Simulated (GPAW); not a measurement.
Computed results, one entry a study.

```xyz
25
Lattice="9.466 0.000 0.000 0.000 9.000 0.000 0.000 0.000 32.037" Properties=species:S:1:pos:R:3 subject="Alkanediamines between two Au chains: a series of junctions" method="GPAW LCAO, PAW setups; Landauer transmission from Green's functions with principal layers (ASE), zero bias (and 1 further level or step)" program="GPAW 26.7.0" settings_of_one_run="CH2 units 3, DZP basis, PBE, grid spacing 0.18 Å, smearing width 0.1 eV, energies (-2, 2, 0.05) eV, broadening 0.0001 eV, 15 k-points along the leads, period 7.8 Å, temperature 300 K, bias (0.1, 0.2, 0.5, 1, 1.5, 2) V" cost="5 runs, 9.2 min in all on 1 thread of Intel Xeon Platinum 8488C (Sapphire Rapids), shared host (the runs of this entry)" notes="A single exponential fits poorly, so the fitted constant is a rough guide at best. The geometry was built from estimated bond lengths and not relaxed, so the numbers describe this model structure. Spin-orbit coupling is left out, which matters for the heavy atoms here. Semilocal functionals put molecular levels too near the Fermi level, so such conductances usually come out too high, and chain electrodes have a sharper density of states than real ones. The currents use the zero-bias T(E) throughout, which holds only while the bias is small against the distance to the nearest feature. In some members a hydrogen of the molecule comes within 2.2 Å of the metal, a contact that relaxation would open, so the trend is partly an artefact of the construction." conductance_first_and_last_member="0.0189 and 6.4e-8 G₀" largest_and_smallest="0.0189 and 6.4e-8 G₀" decay_constant_of_the_fit_g_gc_exp_beta_x="2.22 per unit of the series, r.m.s. residual 1.0 in ln G"
Au    4.733    4.500    1.300
Au    4.733    4.500    3.900
Au    4.733    4.500    6.500
Au    4.733    4.500    9.100
Au    4.733    4.500   11.700
H     3.338    3.686   13.551
H     3.338    5.314   13.551
N     3.952    4.500   13.552
H     5.419    3.618   14.747
H     5.419    5.382   14.747
C     4.770    4.500   14.760
H     3.250    3.617   16.018
H     3.250    5.383   16.018
C     3.902    4.500   16.018
C     4.770    4.500   17.277
H     5.419    5.382   17.290
H     5.419    3.618   17.290
N     3.952    4.500   18.485
H     3.338    5.314   18.486
H     3.338    3.686   18.486
Au    4.733    4.500   20.337
Au    4.733    4.500   22.937
Au    4.733    4.500   25.537
Au    4.733    4.500   28.137
Au    4.733    4.500   30.737
```

[Logs are printed without paths, hosts, clocks, repeated set-up lines and the standing remarks that a program may print on its own settings, such as how far it seeks lower states.]

[Hosts, paths, dates, database ids (printed as entryN), source tags and the programs' standing remarks are cut or masked in the printed files.]
